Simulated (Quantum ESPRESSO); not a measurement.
Records of electronic-structure calculations.

```cif
data_pb
_symmetry_space_group_name_H-M 'P 1'
_symmetry_Int_Tables_number 1
_cell_length_a 4.9500
_cell_length_b 3.5002
_cell_length_c 27.2506
_cell_angle_alpha 90.000
_cell_angle_beta 90.000
_cell_angle_gamma 90.000
_cell_volume 472.14
loop_
_atom_site_label
_atom_site_type_symbol
_atom_site_fract_x
_atom_site_fract_y
_atom_site_fract_z
_atom_site_occupancy
Pb1 Pb 0.50000 0.50000 0.27522 1
Pb2 Pb 0.00000 0.00000 0.33945 1
Pb3 Pb 0.50000 0.50000 0.40367 1
Pb4 Pb 0.00000 0.00000 0.46789 1
Pb5 Pb 0.50000 0.50000 0.53211 1
Pb6 Pb 0.00000 0.00000 0.59633 1
Pb7 Pb 0.50000 0.50000 0.66055 1
Pb8 Pb 0.00000 0.00000 0.72478 1
_calc_subject 'Work function and surface energy of Pb(110) against thickness'
_calc_method 'plane-wave DFT, PBE, GBRV ultrasoft pseudopotentials (and 1 further level or step)'
_calc_program 'Quantum ESPRESSO 7.5'
_calc_settings_of_one_run 'cutoff 40 Ry, smearing, Marzari-Vanderbilt smearing, smearing width 0.02 Ry, SCF threshold 1.00e-7, metal on, maxstep 100, builder fcc110, a 4.95, (3, 4, 5, 6, 7, 8) layers, vacuum 7.5, k 6, k2 8, gbrv-pbe-1.5 potentials, 6×8×1 k-mesh, assume isolated esm, esm bc bc1'
_calc_cost '3 runs, 63 min in all on 4 MPI ranks of Arm Neoverse V2, shared host (the runs of this entry)'
_calc_notes 'The slabs are cut from the bulk at the tabulated lattice constant and not relaxed; the surface energy comes from a straight line through the energies of all but the thinnest slab. Spin-orbit coupling is left out; depending on the atoms that carry the levels of interest, it can split and shift them by tenths of an eV to an eV or more.'
_calc_work_function_of_the_thickest_slab_pbe_gbrv_ultrasoft '3.62 eV'
_calc_unrelaxed_surface_energy_pbe_gbrv_ultrasoft '0.35 J/m²'
_calc_work_function_of_the_thickest_slab_pbe_sg15_norm_conserving '3.62 eV'
_calc_unrelaxed_surface_energy_pbe_sg15_norm_conserving '0.35 J/m²'
```

[Logs are printed without paths, hosts, clocks, repeated set-up lines and the standing remarks that a program may print on its own settings, such as how far it seeks lower states.]

[Hosts, paths, dates, database ids (printed as entryN), source tags and the programs' standing remarks are cut or masked in the printed files.]

[Maps of the electrostatic potential energy from the unnamed code leave out the sawtooth potential of an applied field or a dipole correction, so their vacuum need not be flat; planar profiles and work functions include it.]
